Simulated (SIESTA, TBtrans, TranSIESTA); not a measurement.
# Transport through 5 atomic layers of GaP(001), P-terminated, between Fe(100) leads, part 2 of 2

How much does the conductance of 5 atomic layers of GaP(001), P-terminated, between Fe(100) leads change when one lead's moments are turned? The current runs along the third cell vector; the first and last atoms are layers of the leads.

SIESTA 5.4.2, TranSIESTA 5.4.2 and TBtrans 5.4.2; LDA, numerical atomic orbitals (SZP), PseudoDojo norm-conserving files converted to PSML; Green functions with half-infinite leads (the session's first sound run).

So far, conductance (G₀): step 4 (T(E) at 0 V, case parallel) 0.338.

## Step 5: The second electrode, moments turned, case antiparallel

This step: LDA, numerical atomic orbitals (SZP), PseudoDojo norm-conserving files converted to PSML; periodic bulk run (SIESTA 5.4.2).

System of this step: principal layer of the right lead, moments turned. The cell holds 12 atoms: 12 Fe. Its edges and angles: a = 4.002 Å, b = 4.002 Å, c = 8.490 Å, α = 90.0°, β = 90.0°, γ = 90.0°. The structure's axis is c.

With opposed moments the two leads differ, so the upper one needs an electrode run of its own, started with the moments turned.

Contents of ELECR.fdf:

```
SystemLabel ELECR
NumberOfAtoms 12
NumberOfSpecies 3
%block ChemicalSpeciesLabel
  1 26 Fe
  2 15 P
  3 31 Ga
%endblock ChemicalSpeciesLabel
LatticeConstant 1.0 Ang
%block LatticeVectors
  4.002224 0.000000 0.000000
  0.000000 4.002224 0.000000
  0.000000 0.000000 8.490000
%endblock LatticeVectors
AtomicCoordinatesFormat Ang
%block AtomicCoordinatesAndAtomicSpecies
  0.000000 0.000000 0.707500 1
  2.001112 2.001112 0.707500 1
  2.001112 0.000000 2.122500 1
  0.000000 2.001112 2.122500 1
  0.000000 0.000000 3.537500 1
  2.001112 2.001112 3.537500 1
  2.001112 0.000000 4.952500 1
  0.000000 2.001112 4.952500 1
  0.000000 0.000000 6.367500 1
  2.001112 2.001112 6.367500 1
  2.001112 0.000000 7.782500 1
  0.000000 2.001112 7.782500 1
%endblock AtomicCoordinatesAndAtomicSpecies
%block DM.InitSpin
  1 -2.50
  2 -2.50
  3 -2.50
  4 -2.50
  5 -2.50
  6 -2.50
  7 -2.50
  8 -2.50
  9 -2.50
  10 -2.50
  11 -2.50
  12 -2.50
%endblock DM.InitSpin
XC.Functional LDA
XC.Authors PW92
PAO.BasisSize SZP
PAO.EnergyShift 0.01 Ry
PAO.SplitNorm 0.15
Mesh.Cutoff 300 Ry
ElectronicTemperature 300 K
Spin polarized
MaxSCFIterations 200
SCF.MustConverge true
SCF.DM.Tolerance 0.0001
SCF.H.Tolerance 0.001 eV
SCF.Mixer.Method Pulay
SCF.Mixer.Weight 0.05
SCF.Mixer.History 10
WriteMullikenPop 1
%block kgrid.MonkhorstPack
  6 0 0 0.0
  0 6 0 0.0
  0 0 12 0.0
%endblock kgrid.MonkhorstPack
Diag.ParallelOverK true
TS.HS.Save true
TS.DE.Save true
```

On the command line:

```console
> OMP_NUM_THREADS=1 mpirun -n 4 siesta ELECR.fdf > antiparallel.lead2.out
```

Wall time 56 s (4 MPI ranks of Intel Xeon Platinum 8259CL at 2.50GHz (Skylake/Cascade Lake), shared host); peak memory 0.89 GiB.

Numbers from this step:

```
orbitals : 156
```

Mulliken moment by atom:

| atom | Mulliken moment (μB) |
| --- | --- |
| Fe1 | -2.11 |
| Fe2 | -2.11 |
| Fe3 | -2.11 |
| Fe4 | -2.11 |
| Fe5 | -2.11 |
| Fe6 | -2.11 |
| Fe7 | -2.11 |
| Fe8 | -2.11 |
| Fe9 | -2.11 |
| Fe10 | -2.11 |
| Fe11 | -2.11 |
| Fe12 | -2.11 |

## Step 6: The junction at zero bias, case antiparallel

This step: LDA, numerical atomic orbitals (SZP), PseudoDojo norm-conserving files converted to PSML; open system by non-equilibrium Green functions (TranSIESTA 5.4.2).

System of this step: 5 atomic layers of GaP(001), P-terminated, between Fe(100) leads, antiparallel. The cell holds 39 atoms: 34 Fe, 3 P and 2 Ga. Its edges and angles: a = 4.002 Å, b = 4.002 Å, c = 30.911 Å, α = 90.0°, β = 90.0°, γ = 90.0°. Regions: left electrode layer, 12 atoms (12 Fe); scattering region, 15 atoms (10 Fe, 3 P and 2 Ga); right electrode layer, 12 atoms (12 Fe). The structure's axis is c.

Changed here: antiparallel.

Contents of DEV.fdf:

```
SystemLabel DEV
NumberOfAtoms 39
NumberOfSpecies 3
%block ChemicalSpeciesLabel
  1 26 Fe
  2 15 P
  3 31 Ga
%endblock ChemicalSpeciesLabel
LatticeConstant 1.0 Ang
%block LatticeVectors
  4.002224 0.000000 0.000000
  0.000000 4.002224 0.000000
  0.000000 0.000000 30.910825
%endblock LatticeVectors
AtomicCoordinatesFormat Ang
%block AtomicCoordinatesAndAtomicSpecies
  0.000000 0.000000 0.707500 1
  2.001112 2.001112 0.707500 1
  2.001112 0.000000 2.122500 1
  0.000000 2.001112 2.122500 1
  0.000000 0.000000 3.537500 1
  2.001112 2.001112 3.537500 1
  2.001112 0.000000 4.952500 1
  0.000000 2.001112 4.952500 1
  0.000000 0.000000 6.367500 1
  2.001112 2.001112 6.367500 1
  2.001112 0.000000 7.782500 1
  0.000000 2.001112 7.782500 1
  0.000000 0.000000 9.197500 1
  2.001112 2.001112 9.197500 1
  2.001112 0.000000 10.612500 1
  0.000000 2.001112 10.612500 1
  0.000000 0.000000 12.060412 2
  2.001112 0.000000 13.404162 3
  2.001112 2.001112 14.747912 2
  0.000000 2.001112 16.091662 3
  0.000000 0.000000 17.435412 2
  2.001112 0.000000 18.883325 1
  0.000000 2.001112 18.883325 1
  0.000000 0.000000 20.298325 1
  2.001112 2.001112 20.298325 1
  2.001112 0.000000 21.713325 1
  0.000000 2.001112 21.713325 1
  0.000000 0.000000 23.128325 1
  2.001112 2.001112 23.128325 1
  2.001112 0.000000 24.543325 1
  0.000000 2.001112 24.543325 1
  0.000000 0.000000 25.958325 1
  2.001112 2.001112 25.958325 1
  2.001112 0.000000 27.373325 1
  0.000000 2.001112 27.373325 1
  0.000000 0.000000 28.788325 1
  2.001112 2.001112 28.788325 1
  2.001112 0.000000 30.203325 1
  0.000000 2.001112 30.203325 1
%endblock AtomicCoordinatesAndAtomicSpecies
%block DM.InitSpin
  1 2.50
  2 2.50
  3 2.50
  4 2.50
  5 2.50
  6 2.50
  7 2.50
  8 2.50
  9 2.50
  10 2.50
  11 2.50
  12 2.50
  13 2.50
  14 2.50
  15 2.50
  16 2.50
  22 -2.50
  23 -2.50
  24 -2.50
  25 -2.50
  26 -2.50
  27 -2.50
  28 -2.50
  29 -2.50
  30 -2.50
  31 -2.50
  32 -2.50
  33 -2.50
  34 -2.50
  35 -2.50
  36 -2.50
  37 -2.50
  38 -2.50
  39 -2.50
%endblock DM.InitSpin
XC.Functional LDA
XC.Authors PW92
PAO.BasisSize SZP
PAO.EnergyShift 0.01 Ry
PAO.SplitNorm 0.15
Mesh.Cutoff 300 Ry
ElectronicTemperature 300 K
Spin polarized
MaxSCFIterations 200
SCF.MustConverge true
SCF.DM.Tolerance 0.002
SCF.H.Tolerance 0.03 eV
TS.SCF.DM.Tolerance 0.0001
TS.SCF.H.Tolerance 2.205e-04 Ry
SCF.Mixer.Method Pulay
SCF.Mixer.Weight 0.05
SCF.Mixer.History 10
WriteMullikenPop 1
%block kgrid.MonkhorstPack
  6 0 0 0.0
  0 6 0 0.0
  0 0 2 0.0
%endblock kgrid.MonkhorstPack
%block TS.Elecs
  Left
  Right
%endblock TS.Elecs
%block TS.Elec.Left
  HS ELEC.TSHS
  DM-init bulk
  chemical-potential Left
  semi-inf-direction -A3
  electrode-position 1
  bulk true
  Eta 0.0001 eV
  Out-of-core true
  tbt.Out-of-core false
%endblock TS.Elec.Left
%block TS.Elec.Right
  HS ELECR.TSHS
  DM-init bulk
  chemical-potential Right
  semi-inf-direction +A3
  electrode-position end -1
  bulk true
  Eta 0.0001 eV
  Out-of-core true
  tbt.Out-of-core false
%endblock TS.Elec.Right
%block TS.ChemPots
  Left
  Right
%endblock TS.ChemPots
%block TS.ChemPot.Left
  mu V/2
  contour.eq
    begin
      C-Left
      T-Left
    end
%endblock TS.ChemPot.Left
%block TS.Contour.C-Left
  part circle
  from -110.0 eV + V/2 to -10 kT + V/2
  points 40
  method g-legendre
%endblock TS.Contour.C-Left
%block TS.Contour.T-Left
  part tail
  from prev to inf
  points 10
  method g-fermi
%endblock TS.Contour.T-Left
%block TS.ChemPot.Right
  mu -V/2
  contour.eq
    begin
      C-Right
      T-Right
    end
%endblock TS.ChemPot.Right
%block TS.Contour.C-Right
  part circle
  from -110.0 eV - V/2 to -10 kT - V/2
  points 40
  method g-legendre
%endblock TS.Contour.C-Right
%block TS.Contour.T-Right
  part tail
  from prev to inf
  points 10
  method g-fermi
%endblock TS.Contour.T-Right
TS.Elecs.Neglect.Principal true
TS.Contours.Eq.Pole 2.5 eV
%block TS.Contours.nEq
  neq
%endblock TS.Contours.nEq
%block TS.Contour.nEq.neq
  part line
  from -|V|/2 - 5 kT to |V|/2 + 5 kT
  delta 0.02 eV
  method mid-rule
%endblock TS.Contour.nEq.neq
Diag.ParallelOverK true
SaveElectrostaticPotential true
DM.UseSaveDM true
SolutionMethod transiesta
TS.Voltage 0 eV
TS.SCF.dQ.Converge false
TS.Contours.nEq.Eta 0.005 eV
```

On the command line:

```console
> OMP_NUM_THREADS=1 mpirun -n 4 siesta DEV.fdf > antiparallel.scf0.out
```

The job ended after 21 min (4 MPI ranks; peak memory 1.5 GiB).

Numbers from this step:

```yaml
orbitals: 497
excess_charge_of_the_open_region: 0.0323 e
```

Mulliken moment by element, in μB:

| element | atoms | mean | spread (r.m.s.) | least | largest |
| --- | --- | --- | --- | --- | --- |
| Fe | 34 | -0.12 | 2.12 | -2.26 | 2.26 |
| P | 3 | 0.00 | 0.07 | -0.08 | 0.08 |
| Ga | 2 | 0.00 | 0.03 | -0.03 | 0.03 |

The atoms farthest from the mean of their element:

| atom | x, y, z (Å) | Mulliken moment (μB) |
| --- | --- | --- |
| Fe16 | 0.00, 2.00, 10.61 | 2.26 |
| Fe15 | 2.00, 0.00, 10.61 | 2.23 |
| Fe13 | 0.00, 0.00, 9.20 | 2.19 |
| Fe12 | 0.00, 2.00, 7.78 | 2.11 |
| Fe11 | 2.00, 0.00, 7.78 | 2.11 |
| Fe1 | 0.00, 0.00, 0.71 | 2.11 |
| Fe3 | 2.00, 0.00, 2.12 | 2.11 |
| Fe2 | 2.00, 2.00, 0.71 | 2.11 |

The open region is not held to a fixed charge; it ends 0.032 electron over neutrality, which can shift levels. The largest force on an atom between the electrode layers and over 3 Å from them is 2.9 eV/Å, so this geometry lies well off its minimum at this level.

## Step 7: Transmission at zero bias, case antiparallel

This step: LDA, numerical atomic orbitals (SZP), PseudoDojo norm-conserving files converted to PSML; open system by non-equilibrium Green functions (TBtrans 5.4.2).

Contents of TBT.fdf:

```
TS.Voltage 0 eV
%block TBT.k
  12 0 0 0.0
  0 12 0 0.0
  0 0 1 0.0
%endblock TBT.k
%block TBT.Contour.line
  from -1.02 eV to 1.02 eV
  delta 0.04 eV
  method mid-rule
%endblock TBT.Contour.line
TBT.T.Bulk true
TBT.DOS.Gf true
TBT.T.Eig 0
TBT.Elecs.Eta 0.0001 eV
%include DEV.fdf
```

On the command line:

```console
> OMP_NUM_THREADS=1 mpirun -n 4 tbtrans TBT.fdf > antiparallel.tbt0.out
```

The job ended after 12 min (4 MPI ranks; peak memory 0.3 GiB).

Numbers from this step:

```yaml
transmission_of_spin_up: 0.2528
transmission_of_spin_down: 0.2515
conductance: 0.2639 G₀
conductance_per_area: 1.28e14 S/m²
```

Each spin. Table of transmission by energy, zero at the Fermi level:

| energy (eV) | up | down |
| --- | --- | --- |
| -1.000 | 0.117 | 0.120 |
| -0.920 | 0.103 | 0.104 |
| -0.880 | 0.105 | 0.105 |
| -0.800 | 0.137 | 0.140 |
| -0.720 | 0.228 | 0.233 |
| -0.640 | 0.289 | 0.291 |
| -0.600 | 0.301 | 0.301 |
| -0.560 | 0.337 | 0.334 |
| -0.520 | 0.324 | 0.319 |
| -0.440 | 0.306 | 0.307 |
| -0.360 | 0.249 | 0.250 |
| -0.320 | 0.220 | 0.221 |
| -0.240 | 0.203 | 0.204 |
| -0.200 | 0.265 | 0.266 |
| -0.160 | 0.241 | 0.240 |
| -0.120 | 0.340 | 0.350 |
| -0.040 | 0.279 | 0.278 |
| 0.000 | 0.253 | 0.252 |
| 0.040 | 0.260 | 0.259 |
| 0.080 | 0.274 | 0.274 |
| 0.120 | 0.250 | 0.249 |
| 0.160 | 0.210 | 0.209 |
| 0.240 | 0.177 | 0.177 |
| 0.280 | 0.203 | 0.204 |
| 0.320 | 0.148 | 0.148 |
| 0.360 | 0.127 | 0.137 |
| 0.440 | 0.130 | 0.130 |
| 0.520 | 0.141 | 0.143 |
| 0.600 | 0.111 | 0.110 |
| 0.640 | 0.111 | 0.110 |
| 0.720 | 0.120 | 0.118 |
| 0.800 | 0.176 | 0.173 |
| 0.880 | 0.191 | 0.189 |
| 0.920 | 0.202 | 0.201 |
| 1.000 | 0.226 | 0.227 |

The conductance is 0.264 G0, 22 % under that of the case parallel. Per area that is a resistance of 0.00783 Ω µm².

## Step 8: Magnetoresistance

This step: magnetoresistance from the two alignments (SIESTA post-processed).

The two alignments give the magnetoresistance, (G parallel − G antiparallel) / G antiparallel.

Numbers from this step:

```yaml
conductance_parallel: 0.3382 G₀
conductance_antiparallel: 0.2639 G₀
magnetoresistance: 28.18 %
```

## Step 9: What came out

```
conductance, parallel     : 0.338 G₀
conductance, antiparallel : 0.264 G₀
magnetoresistance         : 28.2 %
```

Turning one lead's moments takes the conductance from 0.338 to 0.264 G0, a magnetoresistance of (0.3382 − 0.2639) / 0.2639 = 28.2 %. In the case parallel the junction passes 12 % of what the lead's channels allow. Its spin polarisation (up − down)/(up + down) at the Fermi level is 17 %, and it runs from 17 to 37 % within 0.08 eV. The geometry stands as built, unrelaxed; at zero bias the first case bears forces up to 2.8 eV/Å on atoms away from the electrode layers. In the case parallel T(E), summed over spins, doesn't run one way near the Fermi level; it lies from 0.58 to 0.71 within 0.08 eV. The transverse mesh and the energy step were not refined, so the conductance is not shown to be converged. TranSIESTA warns that the electrodes have fewer than the 20 k-points along the current that it recommends. The barrier is strained to the lead's lattice, with one termination and registry; semilocal functionals give it too small a gap. Moments are collinear throughout. Of the session's 8 records, 1 is not shown: repeated electrode runs and relaxations, cycles of the same form as earlier ones, some side tests of settings, or summaries that rest on unsound runs.

[Logs are printed without paths, hosts, clocks, repeated set-up lines and the standing remarks that a program may print on its own settings, such as how far it seeks lower states.]

[Hosts, paths, dates, database ids (printed as entryN), source tags and the programs' standing remarks are cut or masked in the printed files.]
